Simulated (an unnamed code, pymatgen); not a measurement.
**From a powder pattern to the unit cell**

Radiation: neutrons of λ = 2.0775 Å. One phase. It contains W, Al and Li.

Calculated pattern (pymatgen): kinematic powder neutron diffraction, constant wavelength, bound coherent scattering lengths of natural elements, Lorentz factor 1/(sin² θ cos θ), nuclear scattering alone, isotropic B of 0.86 Å² (W), 1.45 Å² (Al) and 1.64 Å² (Li). Listed are lines of intensity 2 or more between 10° and 75°.

```tsv
2θ (°)	I
18.315	100.0
29.099	25.1
37.121	5.3
39.424	27.4
46.152	11.8
50.067	7.0
55.262	19.2
55.484	23.5
55.498	20.1
56.922	9.6
57.039	4.5
60.322	20.0
60.625	5.1
60.679	8.6
62.256	15.5
69.931	3.6
74.581	20.1
74.746	8.3
74.807	11.5
```

Q: What are the crystal system, the lattice parameters and the possible space groups?

A cell with monoclinic axes accounts for every line: 1/d² = h²a*² + k²b*² + l²c*² + 2hl a*c* cos β*. Least squares over the listed lines gives a*² = 0.005869, b*² = 0.052620, c*² = 0.142376 and 2a*c* cos β* = 0.000047 Å⁻².

| 2θ (°) | 1/d² obs | hkl | 1/d² calc |
| --- | --- | --- | --- |
| 18.315 | 0.02347 | 200 | 0.02347 |
| 29.099 | 0.05849 | 110 | 0.05849 |
| 37.121 | 0.09390 | 400 | 0.09390 |
| 39.424 | 0.10544 | 310 | 0.10544 |
| 46.152 | 0.14238 | 001 | 0.14238 |
| 50.067 | 0.16594 | 201 | 0.16595 |
| 55.262 | 0.19934 | 510 | 0.19934 |
| 55.484 | 0.20082 | 1 1 -1 | 0.20082 |
| 55.498 | 0.20091 | 111 | 0.20091 |
| 56.922 | 0.21048 | 020 | 0.21048 |
| 57.039 | 0.21127 | 600 | 0.21127 |
| 60.322 | 0.23395 | 220 | 0.23395 |
| 60.625 | 0.23609 | 4 0 -1 | 0.23609 |
| 60.679 | 0.23647 | 401 | 0.23647 |
| 62.256 | 0.24767 | 3 1 -1 | 0.24767 |
| 69.931 | 0.30438 | 420 | 0.30438 |
| 74.581 | 0.34019 | 710 | 0.34019 |
| 74.746 | 0.34147 | 5 1 -1 | 0.34148 |
| 74.807 | 0.34195 | 511 | 0.34195 |

Cell: a = 13.0535 Å, b = 4.3594 Å, c = 2.6502 Å, β = 90.05°; volume 150.8 Å³. Other choices of a and c in the same plane describe the same lattice.

All indices obey h+k=2n, so the lattice is C-centred (C). The space group sets no further condition on zones or rows. Absences alone leave C2, Cm and C2/m; intensities must choose among them.

The lines alone don't give the cell's content. In the model, 2 formula units of Li2AlW2 fill the cell, 15.1 Å³ a site, density 9.00 g/cm³.

Structure used (Li₂AlW₂, C2/m (no. 12)):

```
site  atom       x    y       z
  4i     W  0.5932    0  0.5666
  2a    Al       0    0       0
  4i    Li  0.7028  1/2  0.0861
```

The structure is made up (other elements in a known structure type) and was relaxed with DFT (PBEsol) in that symmetry; it need not be stable.

Wall times of the underlying runs (Li2AlW2), all on 4 threads of Intel Xeon Platinum 8375C at 2.90GHz (Ice Lake), shared host:

| program | run | level | atoms | k-mesh | cutoff | wall time |
| --- | --- | --- | --- | --- | --- | --- |
| pymatgen | neutron powder pattern | – | – | – | – | 1.2 s |
| unnamed code | cell relaxation | PBEsol | 5 | 7×7×9 | 420 eV | 39 s |

[Logs are printed without paths, hosts, clocks, repeated set-up lines and the standing remarks that a program may print on its own settings, such as how far it seeks lower states.]

[A formula made up here can match a known compound.]
